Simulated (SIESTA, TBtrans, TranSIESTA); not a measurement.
# 2 layers of Pd in Cu(100), on the host's in-plane sites (relaxed at zero bias, lead layers held): electron transport, part 4 of 4

Aim: how much does the transmission of 2 layers of Pd in Cu(100), on the host's in-plane sites (relaxed at zero bias, lead layers held) hang on the level of theory, and what does each level cost? The current runs along the third cell vector; the first and last atoms are layers of the leads.

SIESTA 5.4.2, TranSIESTA 5.4.2 and TBtrans 5.4.2; PBE, numerical atomic orbitals (DZP), PseudoDojo norm-conserving files converted to PSML; other levels are named step by step (the session's first sound run).

So far, transmission at the Fermi level: step 6 (transmission at zero bias) 0.603; step 8 (case basis SZP, periodic cell) 0.583; step 10 (LDA PseudoDojo norm-conserving, case functional LDA, periodic …) 0.618.

In doubt: a PseudoDojo file used here is known to give poor structures and forces (step 12), which bears on pressures, cells, forces and phonons.

**12. Transmission at zero bias (continued)**

Level of this step: PBE, numerical atomic orbitals (DZP), PseudoDojo norm-conserving files converted to PSML; Hamiltonian of the periodic cell between leads' self-energies (TBtrans).

One spin. The transmission by energy, zero at the Fermi level:

| energy (eV) | transmission |
| --- | --- |
| -0.600 | 0.463 |
| -0.560 | 0.465 |
| -0.520 | 0.478 |
| -0.480 | 0.495 |
| -0.440 | 0.510 |
| -0.400 | 0.518 |
| -0.360 | 0.543 |
| -0.320 | 0.557 |
| -0.280 | 0.574 |
| -0.240 | 0.581 |
| -0.200 | 0.586 |
| -0.160 | 0.589 |
| -0.120 | 0.589 |
| -0.080 | 0.594 |
| -0.040 | 0.597 |
| 0.000 | 0.597 |
| 0.040 | 0.603 |
| 0.080 | 0.612 |
| 0.120 | 0.616 |
| 0.160 | 0.613 |
| 0.200 | 0.608 |
| 0.240 | 0.606 |
| 0.280 | 0.611 |
| 0.320 | 0.620 |
| 0.360 | 0.618 |
| 0.400 | 0.622 |
| 0.440 | 0.619 |
| 0.480 | 0.622 |
| 0.520 | 0.626 |
| 0.560 | 0.630 |
| 0.600 | 0.635 |

The conductance is 0.600 G0, within 0.5 % of that of the case periodic cell. The layers next to the electrodes carry up to 3.1 times the density of states of their neighbours, as a mean over the energy window, which a clean join to the bulk electrodes would not give, so these densities of states aren't the junction's own. In two junctions of this kind that were run again with their own Hamiltonian in the electrode layers, the excess vanished and the conductance moved by 4 and 5 % (one of them with a smaller broadening too); single k-points can move more. Per area that is a resistance of 0.00143 Ω µm², or 0.485 fΩ m² once the contact resistance of the lead's 0.9082 channels (thermal mean) is taken off.

**13. The ladder of levels**

This step: transmission of one junction over levels of basis, functional and code, with cost (SIESTA post-processed).

The levels are set side by side. They share one geometry, unless a row names other leads, so they differ by the settings that each row names.

Times from shared hosts. Ladder, by row:

```
                                 level  program  T at E_F, sum over listed spins  conductance (G0)  r.m.s. of T(E) from the first row  core-minutes, all zero-bias steps
                         periodic cell  TBtrans                           0.6031             0.602                                  0                              10.55
              basis SZP, periodic cell  TBtrans                           0.5834            0.5828                            0.05486                               5.39
         functional LDA, periodic cell  TBtrans                           0.6181            0.6188                            0.01942                               10.4
periodic cell, transverse k mesh 40×40  TBtrans                           0.5969            0.5995                            0.01828                               24.3
```

1e-10 stands for smaller values and for energies where a level's lead has no channel. The transmission by energy, zero at the Fermi level:

```
energy (eV)  periodic cell  basis SZP, periodic cell  functional LDA, periodic cell  periodic cell, transverse k mesh …
     -0.600          0.437                     0.413                          0.442                               0.463
     -0.520          0.449                     0.463                          0.447                               0.478
     -0.480          0.475                     0.455                          0.454                               0.495
     -0.440          0.450                     0.453                          0.480                               0.510
     -0.360          0.543                     0.514                          0.510                               0.543
     -0.280          0.566                     0.564                          0.593                               0.574
     -0.240          0.585                     0.569                          0.597                               0.581
     -0.200          0.589                     0.572                          0.606                               0.586
     -0.120          0.598                     0.584                          0.616                               0.589
     -0.040          0.602                     0.585                          0.618                               0.597
      0.000          0.603                     0.583                          0.618                               0.597
      0.040          0.601                     0.581                          0.620                               0.603
      0.120          0.604                     0.576                          0.621                               0.616
      0.200          0.608                     0.566                          0.627                               0.608
      0.240          0.597                     0.553                          0.623                               0.606
      0.280          0.605                     0.525                          0.620                               0.611
      0.360          0.603                     0.524                          0.615                               0.618
      0.440          0.601                     0.513                          0.620                               0.619
      0.480          0.608                     0.513                          0.630                               0.622
      0.520          0.614                     0.506                          0.642                               0.626
      0.600          0.622                     0.511                          0.640                               0.635
```

**14. Outcome**

| Item | Value |
| --- | --- |
| conductance, periodic cell | 0.602 G₀ |
| conductance, basis SZP, periodic cell | 0.583 G₀ |
| conductance, functional LDA, periodic cell | 0.619 G₀ |
| conductance, periodic cell, transverse k mesh 40×40 | 0.600 G₀ |
| largest force component left on a free atom in the relaxation shown, at its settings | 0.0669 eV/Å |

The conductance is 0.602 G0 by periodic cell and spans 0.583 (basis SZP, periodic cell) to 0.619 G0 (functional LDA, periodic cell) over the 4 levels of the ladder counted here; side tests aren't counted. So the choice hardly matters here. In the case periodic cell the junction passes 67 % of what the lead's channels allow. Among rungs that give a conductance the cost spans 5.4 to 24 core-minutes on shared hosts, where costs within about 30 % count as alike and the number of cycles enters too; among the ladder's rungs the cheapest within 10 % of the conductance by periodic cell is basis SZP, periodic cell, a match at the Fermi level that need not hold over the whole curve. T(E) is not on one transverse mesh throughout (20×20 and 40×40), so differences between cases hold the meshes' errors too. The join to the bulk electrodes is poor in 4 of the transmission runs shown, as the density of states beside them shows, so differences of a few per cent between cases aren't significant. The film keeps the host's in-plane lattice and layer stacking, a strained phase that need not be stable. Of the session's 16 records, 4 are not shown: repeated electrode runs and relaxations, cycles of the same form as earlier ones, some side tests of settings, or summaries that rest on unsound runs.

Measured cost of this study's runs, whether or not they are used above (TBtrans, transmission, Cu6Pd, 14 atoms, k-mesh 10×10×2), all on 4 MPI ranks of Arm Neoverse V2, shared host:

| level | basis | transverse mesh | wall time |
| --- | --- | --- | --- |
| PBE | DZP | 20×20 | 69 s |
| PBE | SZP | 20×20 | 26 s |
| LDA | DZP | 20×20 | 69 s |
| PBE | DZP | 40×40 | 4.5 min |

Each time is that of one step. Some steps read the files of earlier runs, which need not all be listed here.

[Logs are printed without paths, hosts, clocks, repeated set-up lines and the standing remarks that a program may print on its own settings, such as how far it seeks lower states.]

[Hosts, paths, dates, database ids (printed as entryN), source tags and the programs' standing remarks are cut or masked in the printed files.]

[The hand estimate by Mott's formula is printed only where it lies within 25 % of the full integral.]
